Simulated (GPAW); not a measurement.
# STM contrast on 1T-TaS2 monolayer

Wanted: filled- and empty-state images of 1T-TaS2 monolayer, with its work function.

Calculated with GPAW 26.7.0; GPAW, PAW setups; layer in a repeated cell with vacuum, relaxation of atoms and in-plane cell, in the first sound run; inputs show where later runs differ.

### Step 1. Set-up

The cell holds 3 atoms: 2 S and 1 Ta. Its edges and angles: a = 3.340 Å, b = 3.340 Å, c = 17.488 Å, α = 90.0°, β = 90.0°, γ = 120.0°. Vacuum lies along c.

### Step 2. Relaxation

The atoms are relaxed first, since the surface dipole, and with it the work function, follows the positions of the outer layers.

run.py reads:

```python
import json
import numpy as np
from ase import Atoms
from ase.filters import FrechetCellFilter
from ase.optimize import BFGS
from gpaw import GPAW, PW

slab = Atoms(
    ['S', 'Ta', 'S'],
    positions=[
        [1.67000, 0.96417, 7.00000],
        [0.00000, 0.00000, 8.74398],
        [-0.00000, 1.92835, 10.48796]],
    cell=[[3.34, 0.0, 0.0], [-1.67, 2.89252, 0.0], [0.0, 0.0, 17.488]],
    pbc=[True, True, True])

slab.calc = GPAW(mode=PW(600), xc='PBE', kpts={'size': (9, 9, 1), 'gamma': True},
                 occupations={'name': 'fermi-dirac', 'width': 0.05}, nbands='160%',
                 convergence={'density': 1e-05}, maxiter=200,
                 symmetry={'tolerance': 1e-3}, txt='slab.txt')
result = {}
# The in-plane cell is free; stress needs a cell that repeats along all three vectors
path = []
opt = BFGS(FrechetCellFilter(slab, mask=[1, 1, 0, 0, 0, 1]), maxstep=0.2)
opt.attach(lambda: path.append((slab.get_potential_energy(), slab.positions.tolist(), slab.get_forces().tolist())))
result['relaxed'] = bool(opt.run(fmax=0.02, steps=45))
result['path'] = path
result['cell'] = slab.cell.tolist()
print('in-plane lattice', slab.cell.cellpar().round(4)[[0, 1, 5]])
energy = slab.get_potential_energy()
fermi = slab.calc.get_fermi_level()
v = slab.calc.get_electrostatic_potential().mean((0, 1)) - fermi
n = slab.calc.get_pseudo_density().mean((0, 1))
L = slab.cell[2, 2]
z = np.arange(len(v)) * L / len(v)
low, high = slab.positions[:, 2].min(), slab.positions[:, 2].max()
below, above = np.interp([low - 4.8, high + 4.8], z, v)
slopes = [np.interp(x, z, np.gradient(v, z)) for x in (low - 4.8, high + 4.8)]
eps = np.array([[slab.calc.get_eigenvalues(k, s) for k in range(len(slab.calc.get_ibz_k_points()))]
                for s in range(slab.calc.get_number_of_spins())]) - fermi
top, bottom = eps[eps < 0].max(), eps[eps > 0].min()
dipole = slab.get_dipole_moment()[2]
print(f'energy {energy:.4f} eV, Fermi level {fermi:.4f} eV, dipole {dipole:.5f} e A')
print(f'potential 4.8 A off the faces, from the Fermi level: lower {below:.4f} eV, upper {above:.4f} eV')
print(f'slope of the potential there: lower {slopes[0]:.5f}, upper {slopes[1]:.5f} eV/A')
print(f'nearest levels on the mesh: {top:.4f} and {bottom:.4f} eV')
print('magnetic moment', round(slab.get_magnetic_moment(), 3))
result.update(energy=energy, fermi=fermi, dipole=dipole, below=below, above=above, slopes=slopes, edges=[top, bottom],
              z=z.tolist(), v=v.tolist(), n=n.tolist(), positions=slab.positions.tolist(),
              forces=slab.get_forces(apply_constraint=False).tolist(), moments=slab.get_magnetic_moments().tolist())
json.dump(result, open('result.json', 'w'))
```

Launch:

```sh
OMP_NUM_THREADS=1 OPENBLAS_NUM_THREADS=1 python run.py
```

What it wrote:

```text
Step          Energy          fmax
BFGS:    0      -20.653284        2.461118
BFGS:    1      -20.826559        2.061260
BFGS:    2      -21.092657        1.040402
BFGS:    3      -21.133682        0.482119
BFGS:    4      -21.143784        0.436930
BFGS:    5      -21.178588        0.035390
BFGS:    6      -21.178786        0.002466
in-plane lattice [  3.3794   3.3794 120.    ]
energy -21.1720 eV, Fermi level -0.8193 eV, dipole -0.00041 e A
potential 4.8 A off the faces, from the Fermi level: lower 5.1579 eV, upper 5.1599 eV
slope of the potential there: lower -0.00046, upper -0.00038 eV/A
nearest levels on the mesh: -0.1928 and 0.0278 eV
magnetic moment 0.0
```

It took 2.3 min on 1 thread of Arm Neoverse V2, shared host; peak memory 0.29 GiB.

This step gave:

* dipole along the normal: -4.06e-4 e·Å
* levels nearest the Fermi level on the mesh: -0.1928, 0.02775 eV from the Fermi level

Table of electrostatic potential energy of an electron (without an applied field's), less the Fermi level, planar mean by z:

```
z (Å)  electrostatic potential energy of an electron (without an applied field's), less the Fermi level, planar mean (eV)
    0                                                                                                                5.16
    1                                                                                                                5.16
    2                                                                                                                5.16
    3                                                                                                                5.16
    4                                                                                                                5.16
    5                                                                                                                5.12
    6                                                                                                                4.18
    7                                                                                                               -12.5
    8                                                                                                               -7.33
    9                                                                                                               -17.7
   10                                                                                                               -11.9
   11                                                                                                               0.598
   12                                                                                                                4.97
   13                                                                                                                5.15
   14                                                                                                                5.16
   15                                                                                                                5.16
   16                                                                                                                5.16
   17                                                                                                                5.16
```

Table of pseudo valence density, planar mean by z:

| z (Å) | pseudo valence density, planar mean (e/Å³) |
| --- | --- |
| 0.00 | 0 |
| 0.52 | 0 |
| 0.87 | 0 |
| 1.40 | 0 |
| 1.92 | 0 |
| 2.27 | 0 |
| 2.80 | 2.4e-6 |
| 3.32 | 1.2e-5 |
| 3.67 | 3.4e-5 |
| 4.20 | 1.7e-4 |
| 4.72 | 9.0e-4 |
| 5.07 | 0.00276 |
| 5.60 | 0.0151 |
| 6.12 | 0.0801 |
| 6.47 | 0.208 |
| 7.00 | 0.376 |
| 7.52 | 0.466 |
| 7.87 | 0.456 |
| 8.39 | 0.797 |
| 8.92 | 1.06 |
| 9.44 | 0.477 |
| 9.79 | 0.467 |
| 10.32 | 0.361 |
| 10.84 | 0.295 |
| 11.19 | 0.133 |
| 11.72 | 0.0266 |
| 12.24 | 0.00484 |
| 12.59 | 0.00158 |
| 13.12 | 3.0e-4 |
| 13.64 | 5.9e-5 |
| 13.99 | 2.0e-5 |
| 14.52 | 4.1e-6 |
| 15.04 | 0 |
| 15.39 | 0 |
| 15.91 | 0 |
| 16.44 | 0 |
| 16.79 | 0 |
| 17.31 | 0 |

The relaxation lowered the energy of the cell by 0.528 eV (energies extrapolated to zero smearing; the optimiser's log prints free energies). The largest force left on a free atom is 8.6e-4 eV/Å.

### Step 3. Plane waves, PBE

The work function is the vacuum plateau of the electrostatic potential less the Fermi level; a dipole layer lets the two faces have plateaus of their own.

This step: GPAW, PAW setups; slab in vacuum (GPAW 26.7.0).

The cell differs from the one that the last finished run ended in (c 17.488 → 17.072 Å).

run.py reads:

```python
import json
import numpy as np
from ase import Atoms
from ase.dft.stm import STM
from gpaw import GPAW, PW

slab = Atoms(
    ['S', 'Ta', 'S'],
    positions=[
        [1.68968, 0.97553, 7.00000],
        [0.00000, -0.00000, 8.53586],
        [-0.00000, 1.95107, 10.07171]],
    cell=[[3.37936, 0.0, 0.0], [-1.68968, 2.92661, 0.0], [0.0, 0.0, 17.0717]],
    pbc=[True, True, False])

slab.calc = GPAW(mode=PW(400), xc='PBE', kpts={'size': (9, 9, 1), 'gamma': True},
                 occupations={'name': 'fermi-dirac', 'width': 0.05}, nbands='160%',
                 convergence={'density': 1e-05}, maxiter=200,
                 poissonsolver={'dipolelayer': 'xy'},
                 symmetry={'tolerance': 1e-3}, txt='slab.txt')
result = {}
energy = slab.get_potential_energy()
fermi = slab.calc.get_fermi_level()
v = slab.calc.get_electrostatic_potential().mean((0, 1)) - fermi
n = slab.calc.get_pseudo_density().mean((0, 1))
L = slab.cell[2, 2]
z = np.arange(len(v)) * L / len(v)
low, high = slab.positions[:, 2].min(), slab.positions[:, 2].max()
below, above = np.interp([low - 4.8, high + 4.8], z, v)
slopes = [np.interp(x, z, np.gradient(v, z)) for x in (low - 4.8, high + 4.8)]
eps = np.array([[slab.calc.get_eigenvalues(k, s) for k in range(len(slab.calc.get_ibz_k_points()))]
                for s in range(slab.calc.get_number_of_spins())]) - fermi
top, bottom = eps[eps < 0].max(), eps[eps > 0].min()
dipole = slab.get_dipole_moment()[2]
print(f'energy {energy:.4f} eV, Fermi level {fermi:.4f} eV, dipole {dipole:.5f} e A')
print(f'potential 4.8 A off the faces, from the Fermi level: lower {below:.4f} eV, upper {above:.4f} eV')
print(f'slope of the potential there: lower {slopes[0]:.5f}, upper {slopes[1]:.5f} eV/A')
print(f'nearest levels on the mesh: {top:.4f} and {bottom:.4f} eV')
print('magnetic moment', round(slab.get_magnetic_moment(), 3))
result.update(energy=energy, fermi=fermi, dipole=dipole, below=below, above=above, slopes=slopes, edges=[top, bottom],
              z=z.tolist(), v=v.tolist(), n=n.tolist(), positions=slab.positions.tolist(),
              forces=slab.get_forces(apply_constraint=False).tolist(), moments=slab.get_magnetic_moments().tolist())

# Images need the states of the whole zone, up to time reversal
slab.calc = slab.calc.fixed_density(symmetry={'point_group': False}, txt='states.txt', nbands='250%',
                                    convergence={'bands': 'CBM+1.8'})
stm = STM(slab)
result['stm'] = []
for bias in [-2.0, -1.0, 1.5]:
    height = high + 4.0
    current = stm.get_averaged_current(bias, height)
    x, y, h = stm.scan(bias, current)
    i, f = divmod(height / L * stm.ldos.shape[2], 1)
    I = abs((1 - f) * stm.ldos[:, :, int(i)] + f * stm.ldos[:, :, int(i) + 1])
    print(f'bias {bias} V: mean current at 4.0 A {current:.4e}, corrugation {np.ptp(h):.4f} A')
    result['stm'].append(dict(bias=bias, current=current, h=(h - high).tolist(), I=I.tolist()))
json.dump(result, open('result.json', 'w'))
```

What it wrote:

```text
energy -21.1411 eV, Fermi level -0.7145 eV, dipole 0.00013 e A
potential 4.8 A off the faces, from the Fermi level: lower 5.1617 eV, upper 5.1592 eV
slope of the potential there: lower -0.00006, upper 0.00006 eV/A
nearest levels on the mesh: -0.1929 and 0.0277 eV
magnetic moment 0.0
bias -2.0 V: mean current at 4.0 A 1.3636e-06, corrugation 0.2697 A
bias -1.0 V: mean current at 4.0 A 7.0561e-07, corrugation 0.4029 A
bias 1.5 V: mean current at 4.0 A 7.2234e-06, corrugation 0.0906 A
```

It took 45 s on 1 thread; peak memory 0.28 GiB.

This step gave:

| Property | Result |
| --- | --- |
| dipole along the normal | 1.29e-4 e·Å |
| levels nearest the Fermi level on the mesh | -0.1929, 0.02774 eV from the Fermi level |
| upper work function | 5.159 eV |
| lower work function | 5.162 eV |
| corrugation -2 | 0.2697 Å |
| corrugation -1 | 0.4029 Å |
| corrugation 1.5 | 0.09063 Å |

Electrostatic potential energy of an electron (without an applied field's), less the Fermi level, planar mean against z:

```csv
z (Å),"electrostatic potential energy of an electron (without an applied field's), less the Fermi level, planar mean (eV)"
0.0,5.16
0.5,5.16
1.0,5.16
1.5,5.16
2.0,5.16
2.5,5.16
3.0,5.16
3.5,5.16
4.0,5.16
4.5,5.15
5.0,5.08
5.5,4.78
6.0,3.26
6.5,-3.57
7.0,-16.4
7.5,-7.58
8.0,-10.8
8.5,-20.7
9.0,-12.6
9.5,-6.83
10.0,-16.2
10.5,-5.52
11.0,2.78
11.5,4.68
12.0,5.06
12.5,5.14
13.0,5.15
13.5,5.16
14.0,5.16
14.5,5.16
15.0,5.16
15.5,5.16
16.0,5.16
16.5,5.16
```

Table of pseudo valence density, planar mean by z:

```csv
z (Å),"pseudo valence density, planar mean (e/Å³)"
0.00,0
0.43,0
0.85,0
1.28,0
1.92,0
2.35,1.3e-6
2.77,4.4e-6
3.20,1.6e-5
3.63,5.6e-5
4.05,2.1e-4
4.48,8.2e-4
4.91,0.00318
5.55,0.0254
5.98,0.0965
6.40,0.277
6.83,0.370
7.26,0.455
7.68,0.456
8.11,0.688
8.75,1.00
9.18,0.500
9.60,0.468
10.03,0.377
10.46,0.365
10.88,0.174
11.31,0.0502
11.95,0.00634
12.38,0.00160
12.80,4.1e-4
13.23,1.1e-4
13.66,2.9e-5
14.08,7.8e-6
14.51,2.1e-6
14.94,0
15.58,0
16.00,0
16.43,0
16.86,0
```

Tip height over the top atom over a1 and a2. Sample bias -2 V, constant current at the mean current 4.0 Å over the top atom.

Ten even steps from '0' (3.85 Å) to '9' (4.12 Å):
```
0134567777654310
1345678887654311
3456789987654322
4567899987654333
5678999987654334
5789999987544444
6789999876544445
6788888765544455
6777777655444455
5666665554444455
5555554444444444
4444444444444444
3333334444444433
1112334455544332
0012344555544321
0013455666554310
```
Columns: a1 from 0 to 0.938; rows upwards: a2 from 0 to 0.938.

Local density of states summed over the bias window over a1 and a2. Sample bias -2 V, constant height 4.0 Å over the top atom.

Ten even steps from '0' (0.99 × 1e-6 arbitrary) to '9' (1.87 × 1e-6 arbitrary):
```
0012356666532100
0124567876542100
1245788887542100
2357899987532111
3568999986532222
4678999876433333
5688998865433334
5678887654333334
5667766543333334
4555554433333334
3344333333333333
2222223333333332
1111123333333321
0000123333333210
0000123444432100
0001234555432100
```
Columns: a1 from 0 to 0.938; rows upwards: a2 from 0 to 0.938.

Tip height over the top atom over a1 and a2. Sample bias -1 V, constant current at the mean current 4.0 Å over the top atom.

Ten even steps from '_' (3.75 Å) to '@' (4.15 Å):
```
__..--==****##%%%%##****==--..__
..--==**##%%%%%%%%%%##**==--..__
--==**##%%%%@@@@%%%%##**==--::::
++**##%%%%@@@@@@%%%%##**++==--==
++**%%%%@@@@@@@@%%%%**++++====++
**##%%@@@@@@@@@@%%##**++++++++++
##%%%%@@@@@@@@%%%%##**++++++++**
##%%%%%%%%%%%%%%##****++**++****
####%%%%%%%%####****************
****######**********************
++********++++++++********++++++
++======++++++++**********++++++
--------====++++++****++++++====
......::--==++++******++++==--::
______::==++++********++++==::__
____..--++++**######**++++--..__
```
Columns: a1 from 0 to 0.938; rows upwards: a2 from 0 to 0.938.

Local density of states summed over the bias window over a1 and a2. Sample bias -1 V, constant height 4.0 Å over the top atom.

Ten even steps from '_' (0.39 × 1e-6 arbitrary) to '@' (1.02 × 1e-6 arbitrary):
```
____..--==++########++==--..____
__..--==**##%%%%%%##**==--..____
::--==**##%%@@@@%%##**==--::....
--==**##%%@@@@@@%%##**==--::::::
==++##%%@@@@@@@@%%##++==--------
++##%%@@@@@@@@@@%%##++==------==
**##%%@@@@@@@@%%##**============
**##%%%%%%%%%%##**++==========++
**############**++============++
++++******++++======++++++======
====================++++========
--------------======++======----
::....::::----============----::
______..::----==========----::..
______..::--====++++====--::..__
______::--==++******++==--::____
```
Columns: a1 from 0 to 0.938; rows upwards: a2 from 0 to 0.938.

Tip height over the top atom over a1 and a2. Sample bias 1.5 V, constant current at the mean current 4.0 Å over the top atom.

Ten even steps from '0' (3.956 Å) to '9' (4.046 Å):
```
0023456666543200
1234577877543210
2346789987643222
3457999997543323
4578999987544334
5679999976543334
5689999865443344
5678987654444444
5677776543444434
5556555444444444
4444444444444444
3333343344444334
2222333344443333
1012233443443322
0002344444444320
0012345555543210
```
Columns: a1 from 0 to 0.938; rows upwards: a2 from 0 to 0.938.

Local density of states summed over the bias window over a1 and a2. Sample bias 1.5 V, constant height 4.0 Å over the top atom.

Ten even steps from '0' (6.50 × 1e-6 arbitrary) to '9' (8.02 × 1e-6 arbitrary):
```
0013456666543100
1134678887643110
2346789987643211
3467899987643222
4578999987543333
5689999986543334
5689999865443344
4688888643333333
5677776533333333
5566655433333334
4444444433333344
3333333333333333
2112233333333332
1011233433343321
0001234433443210
0012345545543210
```
Columns: a1 from 0 to 0.938; rows upwards: a2 from 0 to 0.938.

The potential is flat to 6.0e-5 eV/Å where it is read, so the vacuum is wide enough.

### Step 4. A changed run

One more run, with changed settings.

Changes to run.py since step 3:

```diff
@@ -3,3 +3,2 @@
 from ase import Atoms
-from ase.dft.stm import STM
 from gpaw import GPAW, PW
@@ -16,4 +15,4 @@
 slab.calc = GPAW(mode=PW(400), xc='PBE', kpts={'size': (9, 9, 1), 'gamma': True},
-                 occupations={'name': 'fermi-dirac', 'width': 0.05}, nbands='160%',
-                 convergence={'density': 1e-05}, maxiter=200,
+                 occupations={'name': 'fermi-dirac', 'width': 2.0}, nbands='160%',
+                 convergence={'density': 1e-05}, maxiter=100,
                  poissonsolver={'dipolelayer': 'xy'},
@@ -42,16 +41,2 @@
               forces=slab.get_forces(apply_constraint=False).tolist(), moments=slab.get_magnetic_moments().tolist())
-
-# Images need the states of the whole zone, up to time reversal
-slab.calc = slab.calc.fixed_density(symmetry={'point_group': False}, txt='states.txt', nbands='250%',
-                                    convergence={'bands': 'CBM+1.8'})
-stm = STM(slab)
-result['stm'] = []
-for bias in [-2.0, -1.0, 1.5]:
-    height = high + 4.0
-    current = stm.get_averaged_current(bias, height)
-    x, y, h = stm.scan(bias, current)
-    i, f = divmod(height / L * stm.ldos.shape[2], 1)
-    I = abs((1 - f) * stm.ldos[:, :, int(i)] + f * stm.ldos[:, :, int(i) + 1])
-    print(f'bias {bias} V: mean current at 4.0 A {current:.4e}, corrugation {np.ptp(h):.4f} A')
-    result['stm'].append(dict(bias=bias, current=current, h=(h - high).tolist(), I=I.tolist()))
 json.dump(result, open('result.json', 'w'))
```

What it wrote:

```text
energy -20.7937 eV, Fermi level -1.6331 eV, dipole 0.00013 e A
potential 4.8 A off the faces, from the Fermi level: lower 6.8936 eV, upper 6.8911 eV
slope of the potential there: lower -0.13908, upper 0.13908 eV/A
nearest levels on the mesh: -0.0139 and 0.2795 eV
magnetic moment 0.0
```

Elapsed: 26 s, on 1 thread; peak memory 0.17 GiB.

The run finished. A setting was moved off its sound value on purpose, so it serves as a test and not as the result.

The fault put into the input: a smearing of electronvolts (width = 2.0).

### Step 5. What came out

* work function, both faces: 5.16 eV
* dipole along the normal: 1.3e-4 e Å
* corrugation at -2 V: 0.270 Å
* corrugation at -1 V: 0.403 Å
* corrugation at 1.5 V: 0.0906 Å

**Reading.** The corrugation at constant current is largest at -1 V, where the tip height varies by 0.40 Å over the cell. Negative sample bias images filled states, positive bias empty ones. The images are of Tersoff-Hamann type: an s-wave tip, no tip-sample forces, heights closer than in a microscope. The cell holds an odd number of electrons, so without spin polarisation it must come out metallic and without a moment, whatever its true state. The layer's cell and atoms come from the relaxation; spin-orbit coupling and temperature are left out.

[Logs are printed without paths, hosts, clocks, repeated set-up lines and the standing remarks that a program may print on its own settings, such as how far it seeks lower states.]

[Hosts, paths, dates, database ids (printed as entryN), source tags and the programs' standing remarks are cut or masked in the printed files.]
